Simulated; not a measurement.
# Gate voltage at the highest density: 1T-SnSSe monolayer

A layer charged from two gates alike needs a voltage that grows with the carrier density; the slope is e over the total capacitance.

How it was computed: unnamed code, plane waves with PAW datasets (the program's set soft_2), PBE-D3(BJ); isolated slab, charged sheets 6 Å from the outer atoms behind model barriers, atoms held, Fermi-Dirac smearing of 0.02585 eV. The voltage is that of the gates (their mean) against the layer's Fermi level, from the uncharged case, which has a gap of 0.93 eV.

| run | added electrons (10¹³ per cm²) | gate voltage (V) |
| --- | --- | --- |
| run 1 | 0.50 | 0.65 |
| run 2 | 2.00 | 1.37 |
| run 3 | 6.00 | ? |

Q: Estimate the withheld value from the rows shown.

Two rows fix a line: slope = (1.37 − 0.65) / (2.00 − 0.50) = 0.4800, intercept 0.4100. The capacitance is 1.602/0.4800 = 3.34 µF/cm², against 2.95 µF/cm² for plates 6 Å apart in vacuum on both sides; it is the larger, as where the added charge has its centre outside the outer atoms (not examined here). The intercept is mostly the shift of the Fermi level from inside the gap to the band edge. At 6.00 it gives 0.4800 × 6.00 + 0.4100 = 3.29 V, beyond the rows fitted. Rounding of the rows alone allows about ±0.032 V there; two rows can't show whether the line holds.

The run itself gives 3.21 V: a miss of −0.08 V, or 2.5 % of the value. The capacitance rises a little towards the highest density.

Caveats: The gates are model sheets, not atoms, and low densities sample few k-points.

Wall times in the study that this comes from, which may hold more runs than are used here (PBE-D3(BJ), SnSeS, 3 atoms, cutoff 420 eV), all on 4 threads of AMD EPYC 9R14 (Zen 4), shared host:

| run | charge | k-mesh | wall time |
| --- | --- | --- | --- |
| cell relaxation | 0 | 12×12×1 | 27 s |
| SCF, bands and DOS | 0 | 42×42×1 | 34 s |
| SCF | -0.006076 | 42×42×1 | 33 s |
| SCF | +0.006076 | 42×42×1 | 32 s |
| SCF | -0.024306 | 42×42×1 | 34 s |
| SCF | +0.024306 | 42×42×1 | 32 s |
| SCF, bands and DOS | -0.072916 | 42×42×1 | 37 s |
| SCF, bands and DOS | +0.072916 | 42×42×1 | 36 s |
| relaxation of atoms | +0.072916 | 18×18×1 | 23 s |
| relaxation of atoms | -0.072916 | 18×18×1 | 16 s |
